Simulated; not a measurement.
# SiC (Moissanite, P6_3mc): the dielectric response against the k mesh

Aim: how dense a k mesh do ε∞ and the zone-centre modes of SiC (Moissanite, P6_3mc) need?

Program: an electronic-structure code. Level of theory: DFT LDA, scalar-relativistic, plane waves, PAW; PAW set soft_1. Values are calculated unless marked as measured.

**1. The structure**

Symmetry: P6_3mc, No. 186, hexagonal system. Conventional cell: a = 3.057 Å, b = 3.057 Å, c = 5.015 Å, α = 90.00°, β = 90.00°, γ = 120.00°. Nearest to C lie 4 Si at 1.87 to 1.89 Å. Nearest to Si lie 4 C at 1.87 to 1.89 Å. Farther neighbours, and contacts between anions beyond the nearest, are not listed.

**2. Relaxation**

The cell and atoms are relaxed, since residual forces and stress would shift the frequencies.

input.yaml

```yaml
crystal:
  lattice:
    - [3.0566838278, 0.0, 0.0]
    - [-1.5283419139, 2.6471658462, 0.0]
    - [0.0, 0.0, 5.0150589008]
  atoms:
    - { symbol: C, position: [0.3333333333, 0.6666666667, 0.3804369883] }
    - { symbol: C, position: [0.6666666667, 0.3333333333, 0.8804369883] }
    - { symbol: Si, position: [0.3333333333, 0.6666666667, 0.0045630117] }
    - { symbol: Si, position: [0.6666666667, 0.3333333333, 0.5045630117] }
kpoints:
  mp_grid: { grid: [12, 12, 6] }
hamiltonian:
  xc: lda
  pseudopotentials: { kind: paw, paw: { folder: soft_1 }, xc_functional: pbe }
scf:
  occupations: { method: gaussian, width: 0.02 }
output:
  forces: true
  stress: true
  eigenvalues: true
relax:
  adjacent_minimum: "off"
  f_tol: 0.005
  max_steps: 80
  cell: { stress_tol: 0.05 }
```

Started as:

```
> dft run input.yaml --threads 8 --pin off --max-ram 16384MiB --backend cpu --events-out ev --progress --plain --runs-dir out
```

The log of the run:

```text
Engine: dft, aarch64-unknown-linux-gnu
Pseudopotentials: kind: paw
Pseudopotential: C, paw, valence charge 4, recommended cutoff 420 eV (normal), soft_1/C.paw
Pseudopotential: Si, paw, valence charge 4, recommended cutoff 420 eV (normal), soft_1/Si.paw
Functional definition: SPW92
  exchange = slater_x
  correlation = pw_c
Crystal: 4 atoms, lattice volume = 40.580 Å³
Basis set: ecut = 420 eV, 785 PW (Γ)
Bands: 12, of which v1, the nominal top of the filled ones, is band 8 counted from 1 (7 counted from 0)
Symmetry: 12 space group operations
Space group: P63mc (ITA 186), of the structure as read, at distance tolerance 3.4e-5 Å
k-points: 76 of 864 (time reversal used)
Non-local potential: C, projectors of the file, l = 0: 2, l = 1: 2, l = 2: 1
Non-local potential: Si, projectors of the file, l = 0: 2, l = 1: 2, l = 2: 1
PAW form: soft (Blöchl's): semilocal exchange-correlation on the pseudo side does not see the compensation charge
PAW frozen core: C, regenerated for the run's functional, and the local potential with it (the file was generated under x = pbe(κ = 0.804, μ = 0.219515), c = pbe(β = 0.066725))
PAW frozen core: Si, regenerated for the run's functional, and the local potential with it (the file was generated under x = pbe(κ = 0.804, μ = 0.219515), c = pbe(β = 0.066725))
PAW one-centre angular grid: C, 110 points (default); XC on 64 Gauss nodes
PAW one-centre angular grid: Si, 110 points (default); XC on 64 Gauss nodes
Initial density: superposition of atomic densities (chi_scale 0.1, normalization cell, long waves kept (reshape's long-wave potential 0.00 eV rms))
Initial wavefunctions: pseudopotential atomic-orbital guess
Functional: x = slater, c = lda
SCF iter   1: F=—  HF=-1707.609164 eV  |F-HF|=—  |Δ(HF+E_count)|=         —  Δρ=1.42e-1  dr2=9.81e0  ethr=3.10e-3  ⟨swp⟩=6.0  Hψ=6601  notcnv=0
preconditioner: auto → none  [insulator: Δε(μ)=4.407 eV  Ē_g=12.885 eV  σ=0.020 eV  W_gap=1.00  n_scr=2 (ndim 8)  ℏωp=23.3 eV  f_vac=0.000  D(μ)=0.00/eV (n_scr^D=0)  ε∞_Penn≈4.3]
SCF iter   2: F=—  HF=-1704.608326 eV  |F-HF|=—  |Δ(HF+E_count)|=    3.00e0  Δρ=4.99e-2  dr2=6.47e-1  ethr=3.10e-3  ⟨swp⟩=4.1  Hψ=3024  notcnv=0
SCF iter   3: F=—  HF=-1704.418091 eV  |F-HF|=—  |Δ(HF+E_count)|=   1.90e-1  Δρ=1.87e-2  dr2=7.41e-2  ethr=3.10e-3  ⟨swp⟩=2.5  Hψ=2113  notcnv=0
SCF iter   4: F=—  HF=-1704.401291 eV  |F-HF|=—  |Δ(HF+E_count)|=   1.68e-2  Δρ=1.47e-3  dr2=5.00e-4  ethr=4.63e-4  ⟨swp⟩=2.1  Hψ=1276  notcnv=0
SCF iter   5: F=—  HF=-1704.401403 eV  |F-HF|=—  |Δ(HF+E_count)|=   1.12e-4  Δρ=1.70e-4  dr2=3.86e-6  ethr=3.12e-6  ⟨swp⟩=2.4  Hψ=1497  notcnv=0
SCF iter   6: F=—  HF=-1704.401404 eV  |F-HF|=—  |Δ(HF+E_count)|=   8.99e-7  Δρ=3.29e-5  dr2=2.64e-7  ethr=6.25e-10  ⟨swp⟩=7.7  Hψ=5921  notcnv=0
SCF iter   7: F=-1704.401404 eV  HF=-1704.401404 eV  |F-HF|=3.00e-9  |Δ(HF+E_count)|=   7.31e-8  Δρ=5.87e-6  dr2=7.47e-9  ethr=6.25e-10  ⟨swp⟩=4.7  Hψ=3210  notcnv=0
SCF 1 converged in 7 iterations: F = -1704.401404 eV  dr2 = 7.47e-9
  greatest PAW one-centre occupation: 0.642 electrons in one spin orbital (limit 2), on the C atom at site 1 (counted from 0), in its partial waves of l = 0
relax step   1: F+E_penalty+E_count = -1704.40140415 eV  Δ(F+E_penalty+E_count) = +0.000e0 eV  max|allowed force component| = 3.347e-3 eV/Å  Δτ_max = 0.0000 Å  P = +0.003 GPa  Ω = 40.580 Å³  (7 SCF iters, dr2 threshold 1.00e-7 eV, accepted)
Initial density: handed on by an earlier stage of this run
Initial wavefunctions: those handed on with the density
iter 1 solved again at ethr=3.53e-9 eV; its pass at ethr=3.10e-3 eV (dr2=5.65e-7 eV) is discarded
SCF iter   1: F=—  HF=-1704.401408 eV  |F-HF|=—  |Δ(HF+E_count)|=         —  Δρ=4.80e-5  dr2=7.51e-7  ethr=3.53e-9  ⟨swp⟩=2.6  Hψ=6786  notcnv=0
preconditioner: auto → none  [insulator: Δε(μ)=2.131 eV  Ē_g=11.940 eV  σ=0.020 eV  W_gap=1.00  n_scr=2 (ndim 8)  ℏωp=23.3 eV  f_vac=0.000  D(μ)=0.00/eV (n_scr^D=0)  ε∞_Penn≈4.8]
SCF iter   2: F=—  HF=-1704.401408 eV  |F-HF|=—  |Δ(HF+E_count)|=   2.58e-7  Δρ=1.95e-5  dr2=9.31e-8  ethr=3.53e-9  ⟨swp⟩=2.1  Hψ=1516  notcnv=0
SCF iter   3: F=-1704.401408 eV  HF=-1704.401408 eV  |F-HF|=2.34e-9  |Δ(HF+E_count)|=   2.44e-8  Δρ=4.03e-6  dr2=4.25e-9  ethr=1.10e-10  ⟨swp⟩=5.4  Hψ=3779  notcnv=0
SCF 2 converged in 3 iterations: F = -1704.401408 eV  dr2 = 4.25e-9
relax step   2: F+E_penalty+E_count = -1704.40140768 eV  Δ(F+E_penalty+E_count) = -3.528e-6 eV  max|allowed force component| = 1.684e-4 eV/Å  Δτ_max = 0.0002 Å  P = +0.003 GPa  Ω = 40.580 Å³  energy of the carried Pulay correction = -8.558e-8 eV  (3 SCF iters, dr2 threshold 1.77e-8 eV, accepted)
Initial wavefunctions: pseudopotential atomic-orbital guess (no wavefunctions were taken with the density)
iter 1 solved again at ethr=6.71e-8 eV; its pass at ethr=3.10e-3 eV (dr2=1.07e-5 eV) is discarded
SCF iter   1: F=—  HF=-1704.401406 eV  |F-HF|=—  |Δ(HF+E_count)|=         —  Δρ=4.11e-6  dr2=4.33e-9  ethr=6.71e-8  ⟨swp⟩=3.8  Hψ=9903  notcnv=0
preconditioner: auto → none  [insulator: Δε(μ)=2.130 eV  Ē_g=11.940 eV  σ=0.020 eV  W_gap=1.00  n_scr=2 (ndim 8)  ℏωp=23.3 eV  f_vac=0.000  D(μ)=0.00/eV (n_scr^D=0)  ε∞_Penn≈4.8]
SCF iter   2: F=—  HF=-1704.401406 eV  |F-HF|=—  |Δ(HF+E_count)|=   5.68e-7  Δρ=1.64e-6  dr2=4.13e-10  ethr=2.71e-11  ⟨swp⟩=2.8  Hψ=1743  notcnv=0
SCF iter   3: F=—  HF=-1704.401406 eV  |F-HF|=—  |Δ(HF+E_count)|=  1.77e-11  Δρ=8.43e-7  dr2=7.97e-11  ethr=1.00e-12  ⟨swp⟩=6.0  Hψ=4252  notcnv=0
SCF iter   4: F=-1704.401406 eV  HF=-1704.401406 eV  |F-HF|=3.41e-12  |Δ(HF+E_count)|=  2.55e-11  Δρ=3.03e-7  dr2=1.02e-11  ethr=1.00e-12  ⟨swp⟩=4.0  Hψ=2745  notcnv=0
SCF 3 converged in 4 iterations: F = -1704.401406 eV  dr2 = 1.02e-11
  greatest PAW one-centre occupation: 0.642 electrons in one spin orbital (limit 2), on the C atom at site 0 (counted from 0), in its partial waves of l = 0
relax step   3: F+E_penalty+E_count = -1704.40140581 eV  Δ(F+E_penalty+E_count) = +1.873e-6 eV  max|allowed force component| = 1.679e-4 eV/Å  Δτ_max = 0.0000 Å  P = +0.003 GPa  Ω = 40.580 Å³  stress off target by 2.86e-2 GPa  SCF on the basis re-selected at this cell (its energy is not comparable with the rows above)  (4 SCF iters)
basis re-selected at this cell: Δ(F+E_penalty+E_count) = +1.873e-6 eV, ΔP = -0.000 GPa vs the last step (what re-selecting the basis moved, of the pressure what is left beyond the Pulay correction that the steps carried, after the strain that the cell walked since its last selection, with what the two solves' SCF thresholds leave and, on support functions, any second-order correction that the steps lacked; it is no m [...]
SCF converged after 4 iterations
Free energy (F): -1704.401406 eV
Harris-Foulkes:  -1704.401406 eV  (|F-HF|=3.41e-12)
Internal energy: -1704.401406 eV  (E = F + TS)
E sigma→0 (E₀):  -1704.401406 eV
Fermi energy:    10.705829 eV
--- Per-component energies (eV) ---
  E_band       = 57.277267
  E_kinetic    = 268.754980
  E_local      = -193.516358  (includes V_loc(G=0)·N_el)
  E_nonlocal   = 94.742408
  E_hartree    = 63.588574
  E_xc         = -210.495090
  E_vxc        = -218.348833  (∫ρ·V_xc dr)
  E_paw        = -1155.294717  (= ΣΔE_a)
  E_vpaw       = -21.532178  (= ΣTr[D̂ρ^β])
  E_aug_tail   = 0.000095  (compensation charges beyond the density's cutoff)
  E_ewald      = -572.475624
  E_core_change = 0.294327  (= ΣΔE_core)
  E_smearing   = -0.000000  (= −TS)
  E_closure    = -0.000000  (closes the sum)
  Σ components = -1704.401406   (vs F -1704.401406, Δ=0.00e0)
--- Forces (eV/Å), atoms counted from 1 ---
  atom   1  C      0.00000000    -0.00000000     0.00016760
  atom   2  C     -0.00000000     0.00000000     0.00016760
  atom   3  Si     0.00000000    -0.00000000    -0.00016821
  atom   4  Si    -0.00000000     0.00000000    -0.00016821
  max |Σ_I F_I| component: 1.22e-6 eV/Å
--- Stress (GPa, compression-positive) ---
        0.018359       0.000000      -0.000000
        0.000000       0.018359      -0.000000
       -0.000000      -0.000000      -0.028608
  P = ⅓ Tr σ = 0.0027 GPa (0.027 kbar)
--- Band table (eV; the first three rows and the last of 76) ---
  k-point 0: bands = [... 4 lower, 8.3145, 9.5257, 9.6407, 9.6407, 14.5584, 16.0378, 16.3149, 16.3149]
  k-point 1: bands = [... 4 lower, 8.3910, 8.7961, 9.5373, 9.5373, 14.6821, 16.3589, 16.3589, 16.5534]
  k-point 2: bands = [... 4 lower, 8.6080, 8.6080, 9.2671, 9.2671, 15.0472, 16.3710, 16.5601, 16.5601]
  k-point 75: bands = [... 4 lower, 3.8725, 3.8725, 7.8873, 7.8873, 14.7513, 14.7513, 15.5823, 15.5823]
--- Relaxed structure (2 steps of the walk, 2 accepted, 1 SCFs on fresh bases) ---
  F+E_penalty+E_count = -1704.40140581 eV   max|allowed force component| = 1.679e-4 eV/Å   (the final SCF, on the basis selected at the relaxed cell)
  cell:  # Å, volume = 40.5799 Å³
    - [3.056307, 0.0, 0]
    - [-1.528154, 2.646840, 0]
    - [0.0, 0, 5.016329]
  atoms:
    - { symbol: C, position: [0.333333, 0.666667, 0.380397] }
    - { symbol: C, position: [0.666667, 0.333333, 0.880397] }
    - { symbol: Si, position: [0.333333, 0.666667, 0.00460291] }
    - { symbol: Si, position: [0.666667, 0.333333, 0.504603] }
```

Wall time 3.6 s (8 threads of Arm Neoverse N1, shared host); peak memory 0.4 GiB; 24 s of CPU time.

Little changed from the start: no atom moved by 0.005 Å and no cell edge by 0.1 %.

Numbers from this step:

| Item | Value |
| --- | --- |
| pressure | 0.002704 GPa |
| gap on the k-mesh | 2.130 eV |
| volume per atom | 10.14 Å³ |

In this step the volume went from 10.14 to 10.14 Å³/atom.

**3. Tight relaxation**

Phonons need small forces and stress, so the relaxation is finished with tight tolerances on 12×12×6 k points.

input.yaml, the sections that differ from step 2:

```yaml
crystal:
  lattice:
    - [3.0563073515, 0.0, 0.0]
    - [-1.5281536757, 2.6468398081, 0.0]
    - [0.0, 0.0, 5.0163292115]
  atoms:
    - { symbol: C, position: [0.3333333333, 0.6666666667, 0.380397095] }
    - { symbol: C, position: [0.6666666667, 0.3333333333, 0.880397095] }
    - { symbol: Si, position: [0.3333333333, 0.6666666667, 0.004602905] }
    - { symbol: Si, position: [0.6666666667, 0.3333333333, 0.504602905] }
scf:
  occupations: { method: fixed }
relax:
  adjacent_minimum: "off"
  f_tol: 0.001
  max_steps: 60
  cell: { stress_tol: 0.01 }
# kpoints, hamiltonian, output: as in step 2
```

The log of the run:

```text
[...]
Crystal: 4 atoms, lattice volume = 40.580 Å³
Basis set: ecut = 420 eV, 785 PW (Γ)
Bands: 12, of which v1, the nominal top of the filled ones, is band 8 counted from 1 (7 counted from 0)
Symmetry: 12 space group operations
[...]
k-points: 76 of 864 (time reversal used)
[...]
--- Relaxed structure (2 steps of the walk, 2 accepted, 1 SCFs on fresh bases) ---
[...]
cell:  # Å, volume = 40.5801 Å³
    - [3.056432, -2.886872e-11, 0]
    - [-1.528216, 2.646948, 0]
    - [0.0, 0.0, 5.015947]
  atoms:
    - { symbol: C, position: [0.333333, 0.666667, 0.380408] }
    - { symbol: C, position: [0.666667, 0.333333, 0.880408] }
    - { symbol: Si, position: [0.333333, 0.666667, 0.00459217] }
    - { symbol: Si, position: [0.666667, 0.333333, 0.504592] }
[key lines of the parts left out:]
SCF converged after 4 iterations
Free energy (F): -1704.401407 eV
Fermi energy:    9.640155 eV
P = ⅓ Tr σ = 0.0012 GPa (0.012 kbar)
```

The job ended after 3.4 s (8 threads; peak memory 0.39 GiB).

Little changed from the start: no atom moved by 0.005 Å and no cell edge by 0.1 %.

Read from the output:

```
pressure          : 0.001230 GPa
gap on the k-mesh : 2.132 eV
volume per atom   : 10.15 Å³
```

The largest force component left is 0.61 meV/Å and the pressure is 0.001 GPa, within the tolerances set. The cell now holds 10.15 Å³/atom.

(Continued in part 2 of 2.)

[Long decimals in the printed logs are rounded to 6 places.]

[Logs are printed without paths, hosts, clocks, repeated set-up lines and the standing remarks that a program may print on its own settings, such as how far it seeks lower states.]

[Hosts, paths, dates, database ids (printed as entryN), source tags and the programs' standing remarks are cut or masked in the printed files.]
